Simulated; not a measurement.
# ZrSe2 monolayer (2H): energy less the reference against strain, fitted and tested on a withheld row

System: ZrSe2 monolayer (2H), 1 Zr and 2 Se in the cell. From the study “ZrSe2 monolayer (2H) under uniaxial strain along a, the zigzag direction, with the width clamped”.

Method: DFT LDA, scalar-relativistic, plane waves, PAW; PAW set soft_1. Settings shared by all rows: cutoff 420 eV, 9×9×1 k-mesh. The width is clamped, so the contraction across the strain that a free sheet shows is left out. The starting cell was built on a prototype and not taken from a measurement. The PAW files were made for PBE; the program adapts parts of them to the functional of the run, but their partial waves stay those of PBE, an approximation that was not tested in this session. Only the zone centre was solved, so an instability at another wavevector cannot show here.

Energies are extrapolated to zero smearing, and E0 is that at rest; the cell is clamped and the atoms are relaxed.

Computed values, one withheld:

```tsv
strain (%)	energy less the reference (meV/atom)
-3	8.68
-2	3.79
-1	?
0	0.00
1	0.90
2	3.52
3	7.77
4	13.57
5	20.83
```

Q: Choose a law, fit it, and give the withheld energy less the reference (strain = -1 %).

**Law.** Counted from rest, the energy starts with the square of the strain, and a cubic term holds the first anharmonic part. In symbols, E = c2 x² + c3 x³, x in %, with energy less the reference in meV/atom.

**Fit.** Least squares on 7 rows gives c2 = 0.91445 and c3 = -0.016358.

```tsv
strain (%)	computed	fit	computed − fit
-3	8.68	8.672	0.008
-2	3.79	3.789	0.001
1	0.90	0.898	0.002
2	3.52	3.527	-0.007
3	7.77	7.788	-0.018
4	13.57	13.584	-0.014
5	20.83	20.816	0.014
```

The cubic term is negative, so stretching costs less than compression of the same size.

**Prediction.** At strain = -1 % the law predicts 0.931 meV/atom. The computed value is 0.93 meV/atom, within one unit of its last digit of the prediction. The row lies between fitted rows, so this is an interpolation. The miss is of the size of the rounding of the printed values.

Measured cost of this study's runs, whether or not they are used above (LDA, ZrSe2, 3 atoms, k-mesh 9×9×1, cutoff 420 eV), all on 4 threads of Arm Neoverse V1, shared host:

| run | runs | wall time |
| --- | --- | --- |
| cell relaxation | 2 | 18 to 24 s each |
| DFPT phonons | 9 | 65 to 94 s each |
| relaxation of atoms | 8 | 27 to 30 s each |

[Logs are printed without paths, hosts, clocks, repeated set-up lines and the standing remarks that a program may print on its own settings, such as how far it seeks lower states.]

[Hosts, paths, dates, database ids (printed as entryN), source tags and the programs' standing remarks are cut or masked in the printed files.]
